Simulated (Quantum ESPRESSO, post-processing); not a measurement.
# 1T-BiTeI, 1 layer, stepped through biaxial strain, part 2 of 2

What law, if any, do the results for 1T-BiTeI, 1 layer follow against biaxial strain?

Quantum ESPRESSO 7.5; plane-wave DFT, PBE, GBRV ultrasoft pseudopotentials.

So far. Step 7 (Relaxing the ions, -3 %): The relaxation lowers the energy by 8 meV an atom. Step 9 (Relaxation with pw.x, 3 %): The relaxation lowers the energy by 6 meV an atom.

## 10. SCF with pw.x, 3 %

File m7.scf.in:

```
&control
  prefix = 'm7.scf'
  outdir = './out'
  pseudo_dir = './pseudo'
  calculation = 'scf'
  tprnfor = .true.
  tefield = .true.
  dipfield = .true.
/
&system
  ibrav = 0
  nat = 3
  ntyp = 3
  ecutwfc = 40
  ecutrho = 200
  occupations = 'smearing'
  smearing = 'fd'
  degauss = 0.002
  edir = 3
  emaxpos = 0.97
  eopreg = 0.04
  eamp = 0.0
  nbnd = 18
/
&electrons
  conv_thr = 1e-09
  mixing_beta = 0.4
  electron_maxstep = 120
  mixing_mode = 'plain'
/
ATOMIC_SPECIES
  I   126.9045  i_pbe_v1.uspp.F.UPF
  Bi  208.9804  bi_pbe_v1.uspp.F.UPF
  Te  127.6000  te_pbe_v1.uspp.F.UPF
CELL_PARAMETERS angstrom
  4.55321224951000 0.00000000000000 0.00000000000000
  -2.27660612527000 3.94319747695000 0.00000000000000
  0.00000000000000 0.00000000000000 18.22564813900000
ATOMIC_POSITIONS crystal
  I   0.666666666700 0.333333333300 0.397943560100
  Bi  0.000000000000 0.000000000000 0.507988891800
  Te  0.333333333300 0.666666666700 0.598031111200
K_POINTS automatic
  12 12 1 0 0 0
```

Launch:

```console
> OMP_NUM_THREADS=1 mpirun -n 4 pw.x -nk 4 -in m7.scf.in > m7.scf.out
```

Elapsed: 78 s, on 4 MPI ranks of Arm Neoverse V1, shared host; peak memory 0.86 GiB.

Numbers from this step:

* free energy: -3775.6094 eV
* Fermi energy: -1.478 eV
* dipole along the normal: 0.03273 e·Å
* valence top, on the run's zero: -2.130 eV
* conduction bottom, on the run's zero: -0.7951 eV
* gap by band count: 1.334 eV

## 11. Relaxing the ions, 4 %

File m8.relax.in:

```
&control
  prefix = 'm8.relax'
  outdir = './out'
  pseudo_dir = './pseudo'
  nstep = 40
  forc_conv_thr = 0.0003
  calculation = 'relax'
  tstress = .true.
/
&system
  ibrav = 0
  nat = 3
  ntyp = 3
  ecutwfc = 50
  ecutrho = 250
  occupations = 'smearing'
  smearing = 'fd'
  degauss = 0.002
/
&electrons
  conv_thr = 1e-09
  mixing_beta = 0.4
  electron_maxstep = 120
  mixing_mode = 'plain'
/
&ions
/
ATOMIC_SPECIES
  I   126.9045  i_pbe_v1.uspp.F.UPF
  Bi  208.9804  bi_pbe_v1.uspp.F.UPF
  Te  127.6000  te_pbe_v1.uspp.F.UPF
CELL_PARAMETERS angstrom
  4.59741819368000 0.00000000000000 0.00000000000000
  -2.29870909736000 3.98148094760000 0.00000000000000
  0.00000000000000 0.00000000000000 18.22564813900000
ATOMIC_POSITIONS crystal
  I   0.666666666700 0.333333333300 0.394419875900
  Bi  0.000000000000 0.000000000000 0.507959079600
  Te  0.333333333300 0.666666666700 0.601584607600
K_POINTS automatic
  12 12 1 0 0 0
```

Launch:

```console
> OMP_NUM_THREADS=1 mpirun -n 4 pw.x -nk 4 -in m8.relax.in > m8.relax.out
```

Wall time 4.9 min (4 MPI ranks); peak memory 1 GiB.

The steps of the relaxation:

```
step  energy less that of the first step (eV)  largest force (eV/Å)
   1                                   0.0000                0.4505
   2                                  -0.0060                0.3899
   3                                  -0.0119                0.3252
   4                                  -0.0191                0.2315
   5                                  -0.0266                0.1742
   6                                  -0.0304                0.1429
   7                                  -0.0310                0.1214
   8                                  -0.0317                0.0734
   9                                  -0.0321                0.0025
```

The atoms that moved most (Å):

| atom | dx | dy | dz | length |
| --- | --- | --- | --- | --- |
| Te3 | 0.000 | 0.000 | -0.086 | 0.086 |
| I1 | 0.000 | 0.000 | 0.086 | 0.086 |

Final coordinates:

```xyz
3
Lattice="4.5974 0.0000 0.0000 -2.2987 3.9815 0.0000 0.0000 0.0000 18.2256" Properties=species:S:1:pos:R:3
I     2.2987    1.3272    7.2743
Bi    0.0000    0.0000    9.2586
Te    0.0000    2.6543   10.8778
```

The relaxation lowers the energy by 11 meV an atom.

Numbers from this step:

| Property | Result |
| --- | --- |
| free energy | -3775.6055 eV |
| Fermi energy | -1.603 eV |

## 12. SCF with pw.x, 4 %

File m8.scf.in:

```
&control
  prefix = 'm8.scf'
  outdir = './out'
  pseudo_dir = './pseudo'
  calculation = 'scf'
  tprnfor = .true.
  tefield = .true.
  dipfield = .true.
/
&system
  ibrav = 0
  nat = 3
  ntyp = 3
  ecutwfc = 40
  ecutrho = 200
  occupations = 'smearing'
  smearing = 'fd'
  degauss = 0.002
  edir = 3
  emaxpos = 0.97
  eopreg = 0.04
  eamp = 0.0
  nbnd = 18
/
&electrons
  conv_thr = 1e-09
  mixing_beta = 0.4
  electron_maxstep = 120
  mixing_mode = 'plain'
/
ATOMIC_SPECIES
  I   126.9045  i_pbe_v1.uspp.F.UPF
  Bi  208.9804  bi_pbe_v1.uspp.F.UPF
  Te  127.6000  te_pbe_v1.uspp.F.UPF
CELL_PARAMETERS angstrom
  4.59741819368000 0.00000000000000 0.00000000000000
  -2.29870909736000 3.98148094760000 0.00000000000000
  0.00000000000000 0.00000000000000 18.22564813900000
ATOMIC_POSITIONS crystal
  I   0.666666666700 0.333333333300 0.399124009200
  Bi  0.000000000000 0.000000000000 0.507996849300
  Te  0.333333333300 0.666666666700 0.596842704600
K_POINTS automatic
  12 12 1 0 0 0
```

Launch:

```console
> OMP_NUM_THREADS=1 mpirun -n 4 pw.x -nk 4 -in m8.scf.in > m8.scf.out
```

Elapsed: 86 s, on 4 MPI ranks; peak memory 0.88 GiB.

Read from the output:

| Property | Result |
| --- | --- |
| free energy | -3775.5865 eV |
| Fermi energy | -1.611 eV |
| dipole along the normal | 0.03171 e·Å |
| valence top, on the run's zero | -2.235 eV |
| conduction bottom, on the run's zero | -0.9658 eV |
| gap by band count | 1.269 eV |

## 13. The series side by side

The series in one table, energies over the lowest:

```csv
biaxial strain,energy (eV),gap along the path (eV),upper vacuum level over the valence top of the mesh (eV),lower vacuum level over that top (eV)
-4 %,0.0631,1.812,5.372,5.834
-3 %,0.0347,1.736,5.446,5.888
-2 %,0.0151,1.664,5.52,5.939
-1 %,0.0037,1.596,5.59,5.989
0 %,0.0000,1.528,5.656,6.038
1 %,0.0035,1.463,5.719,6.083
2 %,0.0139,1.399,5.777,6.123
3 %,0.0308,1.334,5.829,6.159
4 %,0.0538,1.267,5.875,6.189
```

## 14. The arithmetic

A parabola through the energies within ±2 % has E = 36.28 eV × ε² -0.027 eV × ε; for the curvature, over A = 16.924 Å² this is 36.28 × 1/16.924 × 16.02 = 34 N/m.

## 15. Outcome

| Property | Result |
| --- | --- |
| C11 + C12 | 34 N/m |
| gap along the path, at -4 % and at 4 % | 1.81, 1.27 eV |
| upper vacuum level over the valence top of the mesh, at -4 % and at 4 % | 5.37, 5.88 eV |
| lower vacuum level over that top, at -4 % and at 4 % | 5.83, 6.19 eV |

In words: The series holds 9 members; C11 + C12: 34 N/m (PBE, GBRV ultrasoft). The energy is lowest near zero strain. From -4 % to 4 % the gap along the path falls from 1.81 to 1.27 eV. From -4 % to 4 % the upper vacuum level over the valence top of the mesh rises from 5.37 to 5.88 eV. From -4 % to 4 % the lower vacuum level over that top rises from 5.83 to 6.19 eV. Semilocal gaps are too small; the 1×1 cell can't ripple over many cells under compression as a free sheet would. No spin-orbit coupling.

[Logs are printed without paths, hosts, clocks, repeated set-up lines and the standing remarks that a program may print on its own settings, such as how far it seeks lower states.]

[Hosts, paths, dates, database ids (printed as entryN), source tags and the programs' standing remarks are cut or masked in the printed files.]

[Maps of the electrostatic potential energy from the unnamed code leave out the sawtooth potential of an applied field or a dipole correction, so their vacuum need not be flat; planar profiles and work functions include it.]
